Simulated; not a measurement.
# Puckered SnS bilayer (AA) in a perpendicular field, part 2 of 3

Wanted: the out-of-plane response of the puckered SnS bilayer (AA). A positive field points along +c.

Plane-wave DFT, PBE-D3(BJ), built-in PAW.

So far. Step 2 (Relaxation): The lattice constant a goes from 4.300 to 4.156 Å.

## (3) Single point, field 0, start network

A sawtooth potential applies the field, turning back in the middle of the vacuum. With the dipole correction the typed value is the field outside the slab. The induced dipole is small, so the SCF threshold is tight.

The cell differs from the one that the last finished run ended in (c 47.575 → 26.926 Å).

input.yaml reads:

```yaml
crystal:
  lattice:
    - [4.1559368069, 0.0, 0.0]
    - [0.0, 4.0610684061, 0.0]
    - [0.0, 0.0, 26.9256514461]
  atoms:
    - { symbol: Sn, position: [0.0299090706, 0.0, 0.3342537512] }
    - { symbol: S, position: [0.4737616819, 0.5, 0.3446433381] }
    - { symbol: S, position: [0.9738991818, 0.0, 0.4304710225] }
    - { symbol: Sn, position: [0.5224300656, 0.5, 0.4409040904] }
    - { symbol: Sn, position: [0.0224300656, 0.0, 0.5590959096] }
    - { symbol: S, position: [0.4738991818, 0.5, 0.5695289775] }
    - { symbol: S, position: [0.9737616819, 0.0, 0.6553566619] }
    - { symbol: Sn, position: [0.5299090706, 0.5, 0.6657462488] }
kpoints:
  mp_grid: { grid: [10, 12, 1] }
  band_path:
    path:
      - [0, 0, 0]
      - [0.5, 0, 0]
      - [0.5, 0.5, 0]
      - [0, 0, 0]
      - [0, 0.5, 0]
      - [0.5, 0.5, 0]
    npoints: 16
hamiltonian:
  xc: pbe
  dispersion: d3bj
scf:
  occupations: { method: fermi_dirac, width: 0.02585 }
  convergence: { dr2_threshold: 1.0e-10 }
efield:
  axis: 3
  dipole_correction: true
  ramp_position: 0.97
  ramp_width: 0.06
  amplitude: 0
output:
  dos: { projected: true, e_range: [-6, 5] }
  write_potential: true
  write_density: true
  volumetric_format: npy
  elf: true
```

On the command line:

```
$ dft run input.yaml --threads 4 --pin off --max-ram 8192MiB --backend cpu --events-out ev --progress --plain --runs-dir out
```

Numbers of over 12 decimals in the logs are rounded to 6 here.

Log:

```text
[...]
Crystal: 8 atoms, lattice volume = 454.439 Å³
Basis set: ecut = 420 eV, 8869 PW (Γ)
Bands: 48, of which v1, the nominal top of the filled ones, is band 40 counted from 1 (39 counted from 0)
Symmetry: 2 space group operations
k-points: 42 of 120 (time reversal used)
[...]
SCF iter   1: F=—  HF=-27710.546729 eV  |F-HF|=—  |Δ(HF+E_count)|=         —  Δρ=1.18e-3  dr2=1.38e-2  ethr=1.77e-3  p=0.000 e·Å  D=9.27e-14 V/Å  ΔV_dip=-0.00 eV  dr2_dipole=1.17e-9  V_vac-E_F(+/−)=4.02/4.02 eV  ⟨swp⟩=8.0  Hψ=8641  notcnv=0  defer=5
efield: sawtooth ramp at fractional position 0.9700 (set: `efield.ramp_position`, or a place that a band, a saddle search or an elastic batch's reference lends), width 0.0600; the density the first Hamiltonian is built on has a dipole p = 0.000 e·Å; the dipole correction subtracts the counter field D = 9.27e-14 V/Å, which shifts the + side's vacuum level by -0.00 eV against the − side's; the planar-averaged density in the ramp window peaks in size at 9.7e-7 e/Å³
[...]
SCF iter   2: F=—  HF=-27710.546012 eV  |F-HF|=—  |Δ(HF+E_count)|=   7.18e-4  Δρ=6.57e-4  dr2=1.15e-2  ethr=1.72e-5  p=-0.000 e·Å  D=-8.00e-6 V/Å  ΔV_dip=0.00 eV  dr2_dipole=9.11e-9  V_vac-E_F(+/−)=4.03/4.03 eV  ⟨swp⟩=2.9  Hψ=4648  notcnv=0  defer=115
[...]
SCF iter  13: F=-27710.545286 eV  HF=-27710.545286 eV  |F-HF|=1.46e-11  |Δ(HF+E_count)|=  1.09e-11  Δρ=2.99e-8  dr2=6.36e-12  ethr=1.00e-12  p=0.000 e·Å  D=1.88e-8 V/Å  ΔV_dip=-0.00 eV  dr2_dipole=6.43e-14  V_vac-E_F(+/−)=3.89/3.89 eV  ⟨swp⟩=8.2  Hψ=5649  notcnv=0
SCF 1 converged in 13 iterations: F = -27710.545286 eV  dr2 = 6.36e-12
[...]
NSCF: frozen V_eff on 81 k-points
efield: sawtooth ramp at fractional position 0.9700 (kept from the solve that this one continues, or follows in the run), width 0.0600; the density the first Hamiltonian is built on has a dipole p = 0.000 e·Å; the dipole correction subtracts the counter field D = 1.88e-8 V/Å, which shifts the + side's vacuum level by -0.00 eV against the − side's; the planar-averaged density in the ramp window peaks in size at 6.2e-8 e/Å³
WARN: The output density's exchange-correlation potential varies sharply where the density is thin. Do not read a vacuum level from v_tot or v_xc, or from such a field of the output density. On a cell that repeats whose density bears no net charge and no dipole along the vacuum's axis use v_es (v_loc + v_h of the components); under efield.dipole_correction with no amplitude use v_es + v_field, which holds any externa [...]
SCF converged after 13 iterations
Free energy (F): -27710.545286 eV
[...]
Internal energy: -27710.545286 eV  (E = F + TS)
E sigma→0 (E₀):  -27710.545286 eV
Fermi energy:    1.484231 eV
Dipole field:    D = -0.000000 V/Å  (p = -0.000001 e·Å, saw-weighted, corrected)
Work function:   Φ+ = 3.8906 eV   Φ− = 3.8905 eV
Levels:          The Fermi level and band energies are counted from a zero that moves with the ramp; work functions are not
[...]
--- Band table (eV; the first three rows and the last of 42) ---
  k-point 0: bands = [... 36 lower, -1.0376, -1.0164, 0.2326, 0.9272, 1.9975, 3.3689, 4.3441, 4.5458, ... 4 higher]
  k-point 1: bands = [... 36 lower, -0.8813, -0.8053, 0.1950, 0.9010, 2.0456, 3.4128, 4.4467, 4.6615, ... 4 higher]
  k-point 2: bands = [... 36 lower, -0.4306, -0.3651, 0.0890, 0.8011, 2.2056, 3.5245, 3.9143, 4.2781, ... 4 higher]
  k-point 41: bands = [... 36 lower, -1.3386, -1.3386, -0.4329, -0.4329, 4.1515, 4.1515, 4.3911, 4.3911, ... 4 higher]
```

Wall time 57 s (4 threads of Arm Neoverse V1, shared host); peak memory 1.6 GiB; 3.8 min of CPU time.

Reading the cycles: dr2 is the Hartree energy of the density residual (eV), the measure of convergence; HF is the Harris–Foulkes estimate of the energy, which meets the free energy F at convergence.

Numbers from this step:

| Quantity | Value |
| --- | --- |
| gap on the k-mesh | 1.045 eV |
| dipole along the normal | -5.21e-7 e·Å |
| gap along the path | 1.045 eV |
| smallest direct gap along the path | 1.070 eV |
| ionisation energy, upper face | 4.422 eV |
| electron affinity, upper face | 3.377 eV |
| gap, the smaller of path and mesh | 1.045 eV |

Running mean over a fixed 2.5 Å (it still follows the layers) of the planar mean; the ramp of the sawtooth is left out. The electron's electrostatic potential energy less the Fermi level by z:

```tsv
z (Å)	electron's electrostatic potential energy less the Fermi level (eV)
3.5	3.89
4.0	3.89
4.5	3.89
5.0	3.89
5.5	3.88
6.0	3.84
6.5	3.69
7.0	3.09
7.5	1.73
8.0	-0.122
8.5	-2.16
9.0	-3.06
9.5	-3.06
10.0	-3.25
10.5	-3.53
11.0	-3.16
11.5	-3.16
12.0	-3.07
12.5	-1.94
13.0	-0.393
13.5	0.0524
14.0	-0.570
14.5	-2.20
15.0	-3.13
15.5	-3.13
16.0	-3.22
16.5	-3.53
17.0	-3.18
17.5	-3.09
18.0	-3.00
18.5	-1.89
19.0	0.185
19.5	1.97
20.0	3.23
20.5	3.73
21.0	3.85
21.5	3.88
22.0	3.89
22.5	3.89
23.0	3.89
23.5	3.89
```

The density of states has structure finer than the step of the table below, so its rows give means over 0.2 eV, whole bins alone (the curve runs from -6 to 2.05 eV). Peaks (eV: height): -3.63: 7.99, -2.64: 10.2, -1.92: 7.01, -1.34: 7.98, -1.15: 7.44, -0.87: 6.46, 1.97: 7.79.

Table of density of states by energy, zero at the Fermi level of the run, which the smearing sets inside the gap; means over each step:

```tsv
energy (eV)	density of states (states/eV a cell)
-5.8	0.713
-5.6	0.619
-5.4	1.87
-5.2	2.42
-5.0	2.17
-4.8	3.60
-4.6	3.46
-4.4	3.18
-4.2	4.56
-4.0	6.30
-3.8	6.58
-3.6	7.43
-3.4	6.23
-3.2	6.22
-3.0	6.60
-2.8	7.99
-2.6	9.18
-2.4	6.55
-2.2	2.08
-2.0	3.66
-1.8	3.56
-1.6	4.32
-1.4	6.48
-1.2	6.41
-1.0	3.93
-0.8	4.78
-0.6	1.28
-0.4	0
-0.2	0
0.0	0
0.2	0
0.4	1.4e-4
0.6	0.707
0.8	1.44
1.0	5.19
1.2	2.96
1.4	3.32
1.6	4.27
1.8	4.66
```

Projected DOS per atom over height of the atomic layer and energy from the Fermi level. Layers: SnS SnS SnS SnS from below.

Ten even steps from '0' (0.00 states/eV) to '9' (1.10 states/eV), each cell a mean:
```
6556
4444
3443
2222
0000
0000
0000
2332
5555
7667
4444
3223
9889
8888
6776
8888
6666
3443
3443
2222
1111
0000
```
Columns: height of the atomic layer (Å) from 9.14 to 17.8 (not evenly spaced); rows upwards: energy from the Fermi level (eV) from -5.96 to 2.05.

Electronic bands along the path, in eV, zero at the Fermi level of the run, which the smearing sets inside the gap:

```tsv
point	band 37	band 38	band 39	band 40	band 41	band 42	band 43	band 44
Γ	-2.52	-2.50	-1.25	-0.56	0.51	1.88	2.86	3.06
halfway	-1.61	-1.26	-1.25	-0.90	1.03	1.54	1.96	2.31
X	-0.92	-0.92	-0.84	-0.84	1.10	1.10	1.23	1.23
halfway	-2.17	-2.17	-1.78	-1.78	1.71	1.71	2.54	2.54
S	-2.82	-2.82	-1.92	-1.92	2.67	2.67	2.91	2.91
halfway	-1.82	-1.71	-1.05	-0.72	0.94	1.62	2.03	2.12
Γ	-2.52	-2.50	-1.25	-0.56	0.51	1.88	2.86	3.06
halfway	-1.60	-1.36	-1.34	-0.86	1.01	1.55	1.96	2.28
Y	-1.04	-1.04	-0.92	-0.92	0.98	0.98	1.19	1.19
halfway	-2.29	-2.29	-1.79	-1.79	1.66	1.66	2.48	2.48
S	-2.82	-2.82	-1.92	-1.92	2.67	2.67	2.91	2.91
```

Electrostatic potential energy in the ca plane at fractional y = 0.000, with atoms of Sn and S within 0.2 Å of it. With pseudopotentials it is smooth inside the atoms' cores, unlike the true potential.

Values in eV, 6 rows by 16 columns, each cell a mean:
```
  5   5   5   5   5   5   3  -9  -9  -4 -19 -10   3  -9  -8  -4
  5   5   5   5   5   5   5   0  -2   3  -3   1   4   0  -3   3
  5   5   5   5   5   5   5   4   4   5   4   4   5   4   4   5
  5   5   5   5   5   5   5   2   2   4   4   4   5   3   2   4
  5   5   5   5   5   5   3  -9 -11   1  -3   2   4  -7 -11   1
  5   5   5   5   5   5   2  -6  -2  -6 -19  -9   3  -6   0  -6
```
Columns run along c (16.0 Å, from fractional 0.04 to 0.64 of the cell; values clipped at the 3rd and 97th percentile), rows up along a (4.2 Å). Atoms in or near the plane, at fractional coordinates: Sn at (0.33, 0.03), S at (0.43, 0.97), Sn at (0.56, 0.02).

ELF in the ca plane at fractional y = 0.000, with atoms of Sn and S within 0.2 Å of it. It is the smooth field of the valence electrons, not physical close to the nuclei.

Ten even steps from '0' (0.00) to '9' (0.87), each cell a mean:
```
00000000000001369986410134894159832553002359
00000000000000147887543333798799721554333248
00000000000000013566543322478997410355432225
00000000000000000112222100145653100022221002
00000000000000000000000000011211000000000000
00000000000000000000000000000000000000000000
00000000000000000011111110001111000011111000
00000000000000001344333211135654100233322112
00000000000000125775432322479998511454333225
00000000000001258985300123799899722553002248
00000000000001479985300024895169832541001259
```
Columns run along c (16.0 Å, from fractional 0.04 to 0.64 of the cell), rows up along a (4.2 Å). Atoms in or near the plane, at fractional coordinates: Sn at (0.33, 0.03), S at (0.43, 0.97), Sn at (0.56, 0.02).

Valence density in the ca plane at fractional y = 0.000, with atoms of Sn and S within 0.2 Å of it. It is the smooth field of the valence electrons, not physical close to the nuclei.

Values in units of 1e0 e/Å³, 6 rows by 16 columns, each cell a mean:
```
0.0 0.0 0.0 0.0 0.0 0.0 0.1 1.7 2.8 0.4 0.8 0.7 0.1 1.5 3.4 0.4
0.0 0.0 0.0 0.0 0.0 0.0 0.0 0.2 0.2 0.1 0.5 0.2 0.0 0.2 0.2 0.1
0.0 0.0 0.0 0.0 0.0 0.0 0.0 0.0 0.1 0.0 0.1 0.1 0.0 0.0 0.1 0.0
0.0 0.0 0.0 0.0 0.0 0.0 0.0 0.1 0.1 0.0 0.1 0.1 0.0 0.1 0.1 0.0
0.0 0.0 0.0 0.0 0.0 0.0 0.0 0.7 1.1 0.2 0.4 0.2 0.1 0.6 1.1 0.2
0.0 0.0 0.0 0.0 0.0 0.0 0.1 4.0 7.1 0.5 0.9 0.7 0.1 3.1 7.7 0.5
```
Columns run along c (16.0 Å, from fractional 0.04 to 0.64 of the cell), rows up along a (4.2 Å). Atoms in or near the plane, at fractional coordinates: Sn at (0.33, 0.03), S at (0.43, 0.97), Sn at (0.56, 0.02).

The gap is 1.05 eV, with the valence edge 4.42 eV and the conduction edge 3.38 eV under the upper vacuum level.

## (4) Atoms held, field 0.05 V/Å

Edit input.yaml of step 3 so:

```diff
@@ -36,5 +36,4 @@
   ramp_width: 0.06
-  amplitude: 0
+  amplitude: 0.05
 output:
-  dos: { projected: true, e_range: [-6, 5] }
   write_potential: true
@@ -42,2 +41 @@
   volumetric_format: npy
-  elf: true
```

Log:

```text
[...]
Crystal: 8 atoms, lattice volume = 454.439 Å³
Basis set: ecut = 420 eV, 8869 PW (Γ)
Bands: 48, of which v1, the nominal top of the filled ones, is band 40 counted from 1 (39 counted from 0)
Symmetry: 2 space group operations
k-points: 42 of 120 (time reversal used)
[...]
k-point 0: bands = [... 36 lower, -1.0337, -1.0145, 0.2321, 0.9274, 1.9967, 3.3680, 4.3428, 4.5468, ... 4 higher]
  k-point 1: bands = [... 36 lower, -0.8845, -0.8023, 0.1945, 0.9012, 2.0448, 3.4118, 4.4456, 4.6611, ... 4 higher]
  k-point 2: bands = [... 36 lower, -0.4342, -0.3619, 0.0886, 0.8013, 2.2049, 3.5237, 3.9137, 4.2784, ... 4 higher]
  k-point 41: bands = [... 36 lower, -1.3414, -1.3366, -0.4341, -0.4313, 4.1404, 4.1613, 4.3903, 4.3920, ... 4 higher]
[key lines of the parts left out:]
SCF converged after 15 iterations
Free energy (F): -27710.546557 eV
Fermi energy:    1.485159 eV
Dipole field:    D = 0.020248 V/Å  (p = 0.050850 e·Å, saw-weighted, corrected)
```

Wall time 59 s (4 threads); peak memory 1.4 GiB.

The dipole is 0.0508 e·Å, and the gap 1.040 eV.

## (5) Single point, field -0.05 V/Å

Edit input.yaml of step 4 so:

```diff
@@ -36,3 +36,3 @@
   ramp_width: 0.06
-  amplitude: 0.05
+  amplitude: -0.05
 output:
```

Log:

```text
[...]
Crystal: 8 atoms, lattice volume = 454.439 Å³
Basis set: ecut = 420 eV, 8869 PW (Γ)
Bands: 48, of which v1, the nominal top of the filled ones, is band 40 counted from 1 (39 counted from 0)
Symmetry: 2 space group operations
k-points: 42 of 120 (time reversal used)
[...]
k-point 0: bands = [... 36 lower, -1.0337, -1.0145, 0.2321, 0.9274, 1.9967, 3.3680, 4.3428, 4.5468, ... 4 higher]
  k-point 1: bands = [... 36 lower, -0.8845, -0.8023, 0.1945, 0.9012, 2.0448, 3.4118, 4.4456, 4.6611, ... 4 higher]
  k-point 2: bands = [... 36 lower, -0.4342, -0.3619, 0.0886, 0.8013, 2.2049, 3.5237, 3.9137, 4.2784, ... 4 higher]
  k-point 41: bands = [... 36 lower, -1.3414, -1.3366, -0.4341, -0.4313, 4.1404, 4.1613, 4.3903, 4.3920, ... 4 higher]
[key lines of the parts left out:]
SCF converged after 15 iterations
Free energy (F): -27710.546557 eV
Fermi energy:    1.485158 eV
Dipole field:    D = -0.020248 V/Å  (p = -0.050850 e·Å, saw-weighted, corrected)
```

Elapsed: 59 s, on 4 threads; peak memory 1.3 GiB; 3.9 min of CPU time.

The dipole is -0.0508 e·Å, and the gap 1.040 eV.

## (6) Atoms held, field 0.1 V/Å

Edit input.yaml of step 5 so:

```diff
@@ -34,5 +34,5 @@
   dipole_correction: true
-  ramp_position: 0.97
-  ramp_width: 0.06
-  amplitude: -0.05
+  ramp_position: 0.9662
+  ramp_width: 0.0676
+  amplitude: 0.1
 output:
```

Log:

```text
[...]
Crystal: 8 atoms, lattice volume = 454.439 Å³
Basis set: ecut = 420 eV, 8869 PW (Γ)
Bands: 48, of which v1, the nominal top of the filled ones, is band 40 counted from 1 (39 counted from 0)
Symmetry: 2 space group operations
k-points: 42 of 120 (time reversal used)
[...]
k-point 0: bands = [... 36 lower, -1.0241, -1.0090, 0.2306, 0.9281, 1.9943, 3.3650, 4.3387, 4.5497, ... 4 higher]
  k-point 1: bands = [... 36 lower, -0.8927, -0.7945, 0.1930, 0.9019, 2.0425, 3.4090, 4.4421, 4.6598, ... 4 higher]
  k-point 2: bands = [... 36 lower, -0.4433, -0.3537, 0.0873, 0.8020, 2.2026, 3.5212, 3.9117, 4.2792, ... 4 higher]
  k-point 41: bands = [... 36 lower, -1.3451, -1.3354, -0.4351, -0.4294, 4.1280, 4.1697, 4.3897, 4.3933, ... 4 higher]
[key lines of the parts left out:]
SCF converged after 15 iterations
Free energy (F): -27710.550370 eV
Fermi energy:    1.487561 eV
Dipole field:    D = 0.040493 V/Å  (p = 0.101695 e·Å, saw-weighted, corrected)
```

Wall time 59 s (4 threads); peak memory 1.4 GiB.

The dipole is 0.102 e·Å, and the gap 1.026 eV.

## (7) Single point, field -0.1 V/Å

Edit input.yaml of step 6 so:

```diff
@@ -36,3 +36,3 @@
   ramp_width: 0.0676
-  amplitude: 0.1
+  amplitude: -0.1
 output:
```

Log:

```text
[...]
Crystal: 8 atoms, lattice volume = 454.439 Å³
Basis set: ecut = 420 eV, 8869 PW (Γ)
Bands: 48, of which v1, the nominal top of the filled ones, is band 40 counted from 1 (39 counted from 0)
Symmetry: 2 space group operations
k-points: 42 of 120 (time reversal used)
[...]
k-point 0: bands = [... 36 lower, -1.0241, -1.0090, 0.2306, 0.9281, 1.9943, 3.3650, 4.3387, 4.5497, ... 4 higher]
  k-point 1: bands = [... 36 lower, -0.8927, -0.7945, 0.1930, 0.9019, 2.0425, 3.4090, 4.4421, 4.6598, ... 4 higher]
  k-point 2: bands = [... 36 lower, -0.4433, -0.3537, 0.0873, 0.8020, 2.2026, 3.5212, 3.9117, 4.2792, ... 4 higher]
  k-point 41: bands = [... 36 lower, -1.3451, -1.3354, -0.4351, -0.4294, 4.1280, 4.1697, 4.3897, 4.3933, ... 4 higher]
[key lines of the parts left out:]
SCF converged after 15 iterations
Free energy (F): -27710.550370 eV
Fermi energy:    1.487561 eV
Dipole field:    D = -0.040493 V/Å  (p = -0.101695 e·Å, saw-weighted, corrected)
```

The job ended after 61 s (4 threads; peak memory 1.3 GiB).

The dipole is -0.102 e·Å, and the gap 1.026 eV.

## (8) Atoms held, field 0.2 V/Å

Edit input.yaml of step 7 so:

```diff
@@ -36,3 +36,3 @@
   ramp_width: 0.0676
-  amplitude: -0.1
+  amplitude: 0.2
 output:
```

Log:

```text
[...]
Crystal: 8 atoms, lattice volume = 454.439 Å³
Basis set: ecut = 420 eV, 8869 PW (Γ)
Bands: 48, of which v1, the nominal top of the filled ones, is band 40 counted from 1 (39 counted from 0)
Symmetry: 2 space group operations
k-points: 42 of 120 (time reversal used)
[...]
k-point 0: bands = [... 36 lower, -0.9987, -0.9909, 0.2245, 0.9308, 1.9848, 3.3518, 4.3228, 4.5347, ... 4 higher]
  k-point 1: bands = [... 36 lower, -0.9162, -0.7718, 0.1871, 0.9046, 2.0331, 3.3964, 4.4272, 4.5922, ... 4 higher]
  k-point 2: bands = [... 36 lower, -0.4698, -0.3313, 0.0824, 0.8046, 2.1936, 3.5104, 3.9040, 4.2823, ... 4 higher]
  k-point 41: bands = [... 36 lower, -1.3548, -1.3356, -0.4360, -0.4249, 4.0998, 4.1820, 4.3886, 4.3967, ... 4 higher]
[key lines of the parts left out:]
SCF converged after 15 iterations
Free energy (F): -27710.565625 eV
Fermi energy:    1.493794 eV
Dipole field:    D = 0.080999 V/Å  (p = 0.203420 e·Å, saw-weighted, corrected)
```

The job ended after 61 s (4 threads; peak memory 1.3 GiB; 4 min of CPU time).

The dipole is 0.203 e·Å, and the gap 0.990 eV.

## (9) Single point, field -0.2 V/Å

Edit input.yaml of step 8 so:

```diff
@@ -36,3 +36,3 @@
   ramp_width: 0.0676
-  amplitude: 0.2
+  amplitude: -0.2
 output:
```

Log:

```text
[...]
Crystal: 8 atoms, lattice volume = 454.439 Å³
Basis set: ecut = 420 eV, 8869 PW (Γ)
Bands: 48, of which v1, the nominal top of the filled ones, is band 40 counted from 1 (39 counted from 0)
Symmetry: 2 space group operations
k-points: 42 of 120 (time reversal used)
[...]
k-point 0: bands = [... 36 lower, -0.9987, -0.9909, 0.2245, 0.9308, 1.9848, 3.3518, 4.3228, 4.5347, ... 4 higher]
  k-point 1: bands = [... 36 lower, -0.9162, -0.7718, 0.1871, 0.9046, 2.0331, 3.3964, 4.4272, 4.5921, ... 4 higher]
  k-point 2: bands = [... 36 lower, -0.4698, -0.3313, 0.0824, 0.8046, 2.1936, 3.5104, 3.9040, 4.2823, ... 4 higher]
  k-point 41: bands = [... 36 lower, -1.3548, -1.3356, -0.4360, -0.4249, 4.0998, 4.1820, 4.3886, 4.3967, ... 4 higher]
[key lines of the parts left out:]
SCF converged after 15 iterations
Free energy (F): -27710.565625 eV
Fermi energy:    1.493794 eV
Dipole field:    D = -0.080999 V/Å  (p = -0.203419 e·Å, saw-weighted, corrected)
```

It took 60 s on 4 threads; peak memory 1.3 GiB; 4 min of CPU time.

The dipole is -0.203 e·Å, and the gap 0.990 eV.

## (10) Atoms held, field 0.3 V/Å

Edit input.yaml of step 9 so:

```diff
@@ -34,5 +34,5 @@
   dipole_correction: true
-  ramp_position: 0.9662
-  ramp_width: 0.0676
-  amplitude: -0.2
+  ramp_position: 0.9635
+  ramp_width: 0.0729
+  amplitude: 0.3
 output:
```

Log:

```text
[...]
Crystal: 8 atoms, lattice volume = 454.439 Å³
Basis set: ecut = 420 eV, 8869 PW (Γ)
Bands: 48, of which v1, the nominal top of the filled ones, is band 40 counted from 1 (39 counted from 0)
Symmetry: 2 space group operations
k-points: 42 of 120 (time reversal used)
[...]
k-point 0: bands = [... 36 lower, -0.9711, -0.9680, 0.2148, 0.9355, 1.9688, 3.3238, 4.1731, 4.3048, ... 4 higher]
  k-point 1: bands = [... 36 lower, -0.9355, -0.7459, 0.1776, 0.9092, 2.0174, 3.3697, 4.2290, 4.4165, ... 4 higher]
  k-point 2: bands = [... 36 lower, -0.5006, -0.3070, 0.0746, 0.8090, 2.1784, 3.4884, 3.8911, 4.2859, ... 4 higher]
  k-point 41: bands = [... 36 lower, -1.3674, -1.3390, -0.4355, -0.4192, 4.0677, 4.1884, 4.3876, 4.4017, ... 4 higher]
[key lines of the parts left out:]
SCF converged after 15 iterations
Free energy (F): -27710.591058 eV
Fermi energy:    1.498814 eV
Dipole field:    D = 0.121541 V/Å  (p = 0.305236 e·Å, saw-weighted, corrected)
```

It took 61 s on 4 threads; peak memory 1.3 GiB.

The dipole is 0.305 e·Å, and the gap 0.947 eV.

[end of part 2 of 3]

[Logs are printed without paths, hosts, clocks, repeated set-up lines and the standing remarks that a program may print on its own settings, such as how far it seeks lower states.]

[Hosts, paths, dates, database ids (printed as entryN), source tags and the programs' standing remarks are cut or masked in the printed files.]

[Maps of the electrostatic potential energy from the program leave out the sawtooth potential of an applied field or a dipole correction, so their vacuum need not be flat; planar profiles and work functions include it.]

[The density of states shown here was stored with 400 of the rows of the run's finer table, so its peaks can read low, often by over a quarter, or be missed, and its means over a window can be off by a tenth or more.]
